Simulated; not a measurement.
# Screened interactions in LiMnF4 (C2/m)

Wanted: the parameters of a Hubbard-Kanamori model for LiMnF4 (C2/m).

Program: an electronic-structure code. Level of theory: non-magnetic LDA, then constrained RPA, plane waves, PAW. Results are calculated unless marked as measured.

## 1. Set-up

Symmetry: C2/m, No. 12, monoclinic system. The conventional cell has a = 6.563 Å, b = 6.241 Å, c = 3.119 Å, α = 90.00°, β = 93.26°, γ = 90.00°. Nearest to Li lie 6 F at 2.00 to 2.02 Å. Nearest to Mn lie 6 F at 1.83 to 2.16 Å. Nearest to F lie 1 Mn at 1.83 Å and 2 Li at 2.02 Å. Nearest to F lie 2 Mn at 1.88 to 2.16 Å and 1 Li at 2.00 Å. Farther neighbours and most contacts between anions are not listed.

Structure file:

```cif
data_structure
_symmetry_space_group_name_H-M 'P 1'
_symmetry_Int_Tables_number 1
_cell_length_a 4.5284
_cell_length_b 4.5284
_cell_length_c 3.1188
_cell_angle_alpha 92.365
_cell_angle_beta 92.365
_cell_angle_gamma 87.117
_cell_volume 63.77
loop_
_atom_site_label
_atom_site_type_symbol
_atom_site_fract_x
_atom_site_fract_y
_atom_site_fract_z
_atom_site_occupancy
Li1 Li 0.50000 0.50000 0.00000 1
Mn2 Mn 0.00000 0.00000 0.50000 1
F3 F 0.29305 0.70695 0.50000 1
F4 F 0.70695 0.29305 0.50000 1
F5 F 0.19549 0.19549 0.96663 1
F6 F 0.80451 0.80451 0.03337 1
```

The cell and positions are those that the Materials Project relaxed with its own functionals (PBE, PBE+U or r2SCAN), kept fixed. At the settings of the band run the largest force is still 1.49 eV/Å. The program's search for lower electronic states was switched off, so nothing shows that the state found is the lowest. The default PAW set here is soft_2. Its files were made with PBE.

## 2. LDA bands and orbital weights

This step: DFT, LDA, plane waves, PAW.

The input, input.yaml:

```yaml
crystal:
  lattice:
    - [3.12049215, 2.31799998, -2.32289988]
    - [-3.12049215, 2.31799998, -2.32289988]
    - [0.0, 2.07863877, 2.32513985]
  atoms:
    - { symbol: Li, position: [0.5, 0.5, 0.0] }
    - { symbol: Mn, position: [0.0, 0.0, 0.5] }
    - { symbol: F, position: [0.29304936, 0.70695064, 0.5] }
    - { symbol: F, position: [0.70695064, 0.29304936, 0.5] }
    - { symbol: F, position: [0.19548876, 0.19548876, 0.96662541] }
    - { symbol: F, position: [0.80451124, 0.80451124, 0.03337459] }
kpoints:
  mp_grid: { grid: [6, 6, 8] }
  band_path:
    path:
      - [[0.0, 0.0, 0.0], [-0.47678887, 0.47678887, 0.0]]
      - [[-0.52321113, -0.47678887, 0.0], [-0.5, -0.5, 0.0], [0.0, 0.0, 0.0], [-0.5, -0.5, 0.5], [-0.5503867, -0.4496133, 0.5]]
      - [[-0.4496133, 0.4496133, 0.5], [0.0, 0.0, 0.5], [0.0, 0.0, 0.0]]
      - [[-0.5, 0.0, 0.5], [0.0, 0.0, 0.0], [-0.5, 0.0, 0.0]]
    npoints: 10
hamiltonian:
  xc: lda
scf:
  occupations: { method: gaussian, width: 0.08 }
  n_extra_bands: 19
  max_iter: 150
  lower_state_search: "off"
output:
  eigenvalues: true
  forces: true
  stress: true
  fatbands: true
  write_density: true
  write_potential: true
  elf: true
  volumetric_format: npy
```

On the command line:

```bash
$ dft run input.yaml --threads 4 --pin off --max-ram 9216MiB --backend cpu --events-out ev --progress --plain --runs-dir out
```

Numbers of over 12 decimals in the logs are rounded to 6 here.

Log:

```text
scf.n_extra_bands = 19 over 23 filled bands (N_el = 46.0): the run solves 42 bands
Engine: dft, aarch64-unknown-linux-gnu
Pseudopotentials: kind: paw
Pseudopotential: Li, paw, valence charge 3, recommended cutoff 420 eV (normal), Li.paw
Pseudopotential: Mn, paw, valence charge 15, recommended cutoff 420 eV (normal), Mn.paw
Pseudopotential: F, paw, valence charge 7, recommended cutoff 420 eV (normal), F.paw
Functional definition: SPW92
  exchange = slater_x
  correlation = pw_c
Crystal: 6 atoms, lattice volume = 63.771 Å³
Basis set: ecut = 420 eV, 1257 PW (Γ)
Bands: 42, of which v1, the nominal top of the filled ones, is band 23 counted from 1 (22 counted from 0)
Symmetry: 4 space group operations
Space group: C2/m (ITA 12), of the structure as read, at distance tolerance 4.0e-5 Å
k-points: 89 of 288
Non-local potential: Li, projectors of the file, l = 0: 3, l = 1: 2, l = 2: 1
Non-local potential: Mn, projectors of the file, l = 0: 3, l = 1: 2, l = 2: 3, l = 3: 1
Non-local potential: F, projectors of the file, l = 0: 2, l = 1: 2, l = 2: 1
PAW form: soft (Blöchl's): semilocal exchange-correlation on the pseudo side does not see the compensation charge
PAW frozen core: Mn, regenerated for the run's functional, and the local potential with it (the file was generated under x = pbe(κ = 0.804, μ = 0.219515), c = pbe(β = 0.066725))
PAW frozen core: F, regenerated for the run's functional, and the local potential with it (the file was generated under x = pbe(κ = 0.804, μ = 0.219515), c = pbe(β = 0.066725))
PAW one-centre angular grid: Li, 110 points (default); XC on 64 Gauss nodes
PAW one-centre angular grid: Mn, 590 points (default); XC on 64 Gauss nodes
PAW one-centre angular grid: F, 110 points (default); XC on 64 Gauss nodes
Initial density: superposition of atomic densities (neutral atoms: chi_scale 0, normalization atom), corrected by the library's trained network
Initial wavefunctions: pseudopotential atomic-orbital guess
Functional: x = slater, c = lda
SCF iter   1: F=—  HF=-7220.272512 eV  |F-HF|=—  |Δ(HF+E_count)|=         —  Δρ=3.11e-2  dr2=3.76e-1  ethr=1.77e-3  ⟨swp⟩=5.6  Hψ=15673  notcnv=0  defer=460
preconditioner: auto → LDOS  [metal: Δε(μ)=0.002 eV  Ē_g=21.509 eV  σ=0.080 eV  W_gap=0.01  n_scr=18 (ndim 8)  ℏωp=27.9 eV  f_vac=0.103  D(μ)=15.43/eV (n_scr^D=310)  β→1.0]
SCF iter   2: F=—  HF=-7220.435695 eV  |F-HF|=—  |Δ(HF+E_count)|=   1.63e-1  Δρ=1.04e-1  dr2=1.72e0  ethr=8.17e-4  ⟨swp⟩=2.4  Hψ=6473  notcnv=0  defer=1155  recentre
SCF iter   3: F=—  HF=-7220.227134 eV  |F-HF|=—  |Δ(HF+E_count)|=   2.09e-1  Δρ=2.63e-2  dr2=1.97e-1  ethr=8.17e-4  ⟨swp⟩=2.2  Hψ=5000  notcnv=0  defer=1155
SCF iter   4: F=—  HF=-7220.198451 eV  |F-HF|=—  |Δ(HF+E_count)|=   2.87e-2  Δρ=2.62e-2  dr2=1.31e-1  ethr=4.29e-4  ⟨swp⟩=2.0  Hψ=4076  notcnv=0  defer=1155
SCF iter   5: F=—  HF=-7220.188399 eV  |F-HF|=—  |Δ(HF+E_count)|=   1.01e-2  Δρ=1.46e-2  dr2=5.52e-2  ethr=2.86e-4  ⟨swp⟩=1.0  Hψ=3362  notcnv=0  defer=1155
SCF iter   6: F=—  HF=-7220.188407 eV  |F-HF|=—  |Δ(HF+E_count)|=   8.10e-6  Δρ=1.95e-2  dr2=5.83e-2  ethr=1.20e-4  ⟨swp⟩=2.0  Hψ=2755  notcnv=0  defer=1155
SCF iter   7: F=—  HF=-7220.183359 eV  |F-HF|=—  |Δ(HF+E_count)|=   5.05e-3  Δρ=9.82e-3  dr2=1.89e-2  ethr=1.20e-4  ⟨swp⟩=1.0  Hψ=2582  notcnv=0  defer=1155
SCF iter   8: F=—  HF=-7220.182716 eV  |F-HF|=—  |Δ(HF+E_count)|=   6.43e-4  Δρ=7.70e-3  dr2=1.92e-2  ethr=4.12e-5  ⟨swp⟩=1.0  Hψ=2582  notcnv=0  defer=1155
SCF iter   9: F=—  HF=-7220.183718 eV  |F-HF|=—  |Δ(HF+E_count)|=   1.00e-3  Δρ=1.02e-2  dr2=2.57e-2  ethr=4.12e-5  ⟨swp⟩=1.0  Hψ=2604  notcnv=0  defer=1155
SCF iter  10: F=—  HF=-7220.184619 eV  |F-HF|=—  |Δ(HF+E_count)|=   9.01e-4  Δρ=1.19e-2  dr2=2.92e-2  ethr=4.12e-5  ⟨swp⟩=1.0  Hψ=2646  notcnv=0  defer=1155
SCF iter  11: F=—  HF=-7220.181765 eV  |F-HF|=—  |Δ(HF+E_count)|=   2.85e-3  Δρ=7.62e-3  dr2=1.07e-2  ethr=4.12e-5  ⟨swp⟩=1.0  Hψ=2766  notcnv=0  defer=1155
SCF iter  12: F=—  HF=-7220.180271 eV  |F-HF|=—  |Δ(HF+E_count)|=   1.49e-3  Δρ=4.14e-4  dr2=5.02e-5  ethr=2.33e-5  ⟨swp⟩=1.0  Hψ=3861  notcnv=0  defer=1152
SCF iter  13: F=—  HF=-7220.180269 eV  |F-HF|=—  |Δ(HF+E_count)|=   1.79e-6  Δρ=5.74e-4  dr2=6.02e-5  ethr=1.09e-7  ⟨swp⟩=1.8  Hψ=3559  notcnv=0  defer=1152
SCF iter  14: F=—  HF=-7220.180269 eV  |F-HF|=—  |Δ(HF+E_count)|=   6.32e-7  Δρ=5.43e-4  dr2=4.72e-5  ethr=1.09e-7  ⟨swp⟩=1.0  Hψ=2586  notcnv=0  defer=1152
SCF iter  15: F=—  HF=-7220.180264 eV  |F-HF|=—  |Δ(HF+E_count)|=   4.65e-6  Δρ=2.41e-4  dr2=1.17e-5  ethr=1.03e-7  ⟨swp⟩=1.0  Hψ=2586  notcnv=0  defer=1152
SCF iter  16: F=—  HF=-7220.180263 eV  |F-HF|=—  |Δ(HF+E_count)|=   1.26e-6  Δρ=1.69e-4  dr2=5.39e-6  ethr=2.55e-8  ⟨swp⟩=1.0  Hψ=2586  notcnv=0  defer=1152
SCF iter  17: F=—  HF=-7220.180262 eV  |F-HF|=—  |Δ(HF+E_count)|=   7.08e-7  Δρ=5.00e-5  dr2=8.37e-7  ethr=1.17e-8  ⟨swp⟩=1.0  Hψ=2586  notcnv=0  defer=1152
SCF iter  18: F=-7220.180262 eV  HF=-7220.180262 eV  |F-HF|=6.00e-8  |Δ(HF+E_count)|=   1.66e-7  Δρ=1.42e-5  dr2=6.88e-8  ethr=2.17e-10  ⟨swp⟩=12.7  Hψ=26898  notcnv=0
SCF 1 converged in 18 iterations: F = -7220.180262 eV  dr2 = 6.88e-8
  greatest PAW one-centre occupation: 1.000 electrons in one spin orbital (limit 2), on the Li atom at site 0 (counted from 0), in its partial waves of l = 0
NSCF: frozen V_eff on 94 k-points
SCF converged after 18 iterations
Free energy (F): -7220.180262 eV
Harris-Foulkes:  -7220.180262 eV  (|F-HF|=6.00e-8)
Internal energy: -7220.116041 eV  (E = F + TS)
E sigma→0 (E₀):  -7220.148151 eV
Entropy (-TS):   -0.064221 eV (-10.704 meV/atom)
Fermi energy:    4.960121 eV
--- Per-component energies (eV) ---
  E_band       = -615.423315
  E_kinetic    = 1139.223167
  E_local      = -5105.686043  (includes V_loc(G=0)·N_el)
  E_nonlocal   = 515.189471
  E_hartree    = 1983.111045
  E_xc         = -432.037518
  E_vxc        = -558.448609  (∫ρ·V_xc dr)
  E_paw        = -2007.153865  (= ΣΔE_a)
  E_vpaw       = -571.931733  (= ΣTr[D̂ρ^β])
  E_aug_tail   = 0.008277  (compensation charges beyond the density's cutoff)
  E_ewald      = -3313.607534
  E_core_change = 0.836960  (= ΣΔE_core)
  E_smearing   = -0.064221  (= −TS)
  E_closure    = 0.000000  (closes the sum)
  Σ components = -7220.180262   (vs F -7220.180262, Δ=0.00e0)
--- Forces (eV/Å), atoms counted from 1 ---
  atom   1  Li     0.00000000     0.00000000     0.00000000
  atom   2  Mn     0.00000000     0.00000000     0.00000000
  atom   3  F     -0.54835314     0.00000000     0.00000000
  atom   4  F      0.54835314     0.00000000     0.00000000
  atom   5  F      0.00000000    -0.52224823     1.39912645
  atom   6  F      0.00000000     0.52224823    -1.39912645
  max |Σ_I F_I| component: 2.22e-16 eV/Å
--- Stress (GPa, compression-positive) ---
       -8.501625       0.000000       0.000000
        0.000000      -9.132502      -2.549746
        0.000000      -2.549726     -18.788593
  P = ⅓ Tr σ = -12.1409 GPa (-121.409 kbar)
--- Band table (eV; the first three rows and the last of 89) ---
  k-point 0: bands = [... 19 lower, 1.4048, 1.6437, 4.6212, 4.9202, 5.0791, 5.9177, 7.0036, 9.8749, ... 15 higher]
  k-point 1: bands = [... 19 lower, 1.3449, 1.5528, 4.7351, 4.9458, 5.0553, 5.8297, 6.9501, 10.2054, ... 15 higher]
  k-point 2: bands = [... 19 lower, 1.1930, 1.3057, 4.8911, 4.9987, 5.0160, 5.6745, 6.8391, 11.1401, ... 15 higher]
  k-point 88: bands = [... 19 lower, 1.2322, 1.4019, 4.7945, 4.8906, 4.8925, 5.6109, 6.9632, 15.3171, ... 15 higher]
```

The job ended after 7.9 s (4 threads of Arm Neoverse V2, shared host; peak memory 0.47 GiB; 29 s of CPU time).

Reading the cycles: dr2 is the Hartree energy of the density residual (eV), the measure of convergence; HF is the Harris–Foulkes estimate of the energy, which meets the free energy F at convergence.

This step gave:

| Property | Result |
| --- | --- |
| pressure | -12.14 GPa |

Electronic bands along the path, in eV, zero at the Fermi level:

```csv
point,band 20,band 21,band 22,band 23,band 24,band 25,band 26,band 27
Γ,-3.56,-3.32,-0.34,-0.04,0.12,0.96,2.04,4.91
halfway,-3.79,-3.53,-0.31,-0.09,0.10,0.97,2.10,6.08
C,-4.16,-3.76,-0.29,-0.02,0.19,0.88,1.81,8.17
jump to C2,-4.16,-3.76,-0.29,-0.02,0.19,0.88,1.81,8.17
halfway,-4.17,-3.77,-0.29,-0.02,0.19,0.88,1.81,8.16
Y2,-4.17,-3.77,-0.29,-0.02,0.19,0.87,1.81,8.16
halfway,-3.90,-3.53,-0.32,-0.02,0.15,0.93,1.91,6.04
Γ,-3.56,-3.32,-0.34,-0.04,0.12,0.96,2.04,4.91
halfway,-3.78,-3.49,-0.07,-0.07,0.04,0.64,1.98,6.92
M2,-3.73,-3.56,-0.17,-0.07,-0.07,0.65,2.00,10.36
halfway,-3.73,-3.56,-0.17,-0.07,-0.07,0.65,2.01,10.32
D,-3.73,-3.57,-0.17,-0.07,-0.06,0.65,2.03,10.24
jump to D2,-3.73,-3.57,-0.17,-0.07,-0.06,0.65,2.03,10.24
halfway,-3.81,-3.78,-0.13,-0.08,0.06,0.69,2.17,9.24
A,-4.07,-3.94,-0.10,-0.03,0.16,0.69,1.76,8.80
halfway,-3.77,-3.65,-0.07,0.04,0.06,0.71,1.88,6.18
Γ,-3.56,-3.32,-0.34,-0.04,0.12,0.96,2.04,4.91
jump to L2,-3.81,-3.78,-0.16,-0.06,0.02,0.73,2.21,9.52
halfway,-3.79,-3.58,-0.07,-0.02,0.01,0.71,2.07,6.61
Γ,-3.56,-3.32,-0.34,-0.04,0.12,0.96,2.04,4.91
halfway,-3.68,-3.44,-0.32,-0.06,0.10,0.97,2.07,5.54
V2,-3.71,-3.65,-0.31,-0.09,0.07,0.99,2.09,6.62
```

Of the projections kept (Mn 3d, F 2p), the largest for each band there; the rest of the weight can lie on other orbitals:

```csv
point,band 20,band 21,band 22,band 23,band 24,band 25,band 26,band 27
Γ,F 2p 1.00,F 2p 0.99,Mn 3d 0.90,Mn 3d 0.85,Mn 3d 0.83,Mn 3d 0.72,Mn 3d 0.68,Mn 3d 0.04
C,F 2p 0.99,F 2p 0.99,Mn 3d 0.91,Mn 3d 0.85,Mn 3d 0.80,Mn 3d 0.74,Mn 3d 0.71,F 2p 0.01
C2,F 2p 0.99,F 2p 0.99,Mn 3d 0.91,Mn 3d 0.85,Mn 3d 0.80,Mn 3d 0.74,Mn 3d 0.71,F 2p 0.01
Y2,F 2p 0.99,F 2p 0.99,Mn 3d 0.91,Mn 3d 0.85,Mn 3d 0.80,Mn 3d 0.74,Mn 3d 0.71,F 2p 0.01
Γ,F 2p 1.00,F 2p 0.99,Mn 3d 0.90,Mn 3d 0.85,Mn 3d 0.83,Mn 3d 0.72,Mn 3d 0.68,Mn 3d 0.04
M2,F 2p 1.00,F 2p 0.99,Mn 3d 0.84,Mn 3d 0.98,Mn 3d 0.82,Mn 3d 0.81,Mn 3d 0.69,F 2p 0.01
```

Electrostatic potential energy in the ac plane of the conventional cell at fractional y = 0.000, with atoms of Li and Mn and F within 0.2 Å of it. With pseudopotentials it is smooth inside the atoms' cores, unlike the true potential.

Values in eV, 5 rows by 16 columns, each cell a mean:
```
  2  -2 -31 -37 -16   6   1 -14 -17  -3   7   2 -20 -21  -2   3
-36 -23  -2   3   9   9   8   7   7   8  10  10   9   5 -10 -31
-47 -37  -4   7  10  10  10   9   9  10  10  10   8   3 -25 -46
-24 -11   3   6   9   9   8   5   3   6   9   8  -1  -6  -9 -22
  5   2 -25 -34 -16   6   0 -18 -24  -8   6  -7 -38 -41 -16   4
```
Columns run along a (6.6 Å; values clipped at the 3rd and 97th percentile), rows up along c (3.1 Å), edges of the conventional cell, whose origin can differ from the input's. Atoms in or near the plane, at fractional coordinates: Li at (0.50, 0.00), Mn at (0.00, 0.50), F at (0.20, 0.97), F at (0.80, 0.03).

Valence density in the ac plane of the conventional cell at fractional y = 0.000, with atoms of Li and Mn and F within 0.2 Å of it. It is the smooth field of the valence electrons, not physical close to the nuclei.

Values in e/Å³, 5 rows by 16 columns, each cell a mean:
```
 0  1  5  8  3  0  0  2  3  0  0  1  3  4  1  0
 6  2  1  1  0  0  0  0  0  0  0  0  0  0  1  4
20  6  1  0  0  0  0  0  0  0  0  0  0  0  3 14
 3  1  0  0  0  0  0  0  0  0  0  0  1  1  1  2
 0  1  4  7  3  0  0  3  5  1  0  2  8  9  2  0
```
Columns run along a (6.6 Å), rows up along c (3.1 Å), edges of the conventional cell, whose origin can differ from the input's. Atoms in or near the plane, at fractional coordinates: Li at (0.50, 0.00), Mn at (0.00, 0.50), F at (0.20, 0.97), F at (0.80, 0.03).

(Continued in part 2 of 2.)

[Paths, hosts, dates, memory and timing lines, banners, echoed tables and standing remarks are left out of the program output.]

[Logs are printed without paths, hosts, clocks, repeated set-up lines and the standing remarks that a program may print on its own settings, such as how far it seeks lower states.]

[Runs of the session that timed out or met a known fault of the program may be left out.]

[Hosts, paths, dates, database ids (printed as entryN), source tags and the programs' standing remarks are cut or masked in the printed files.]
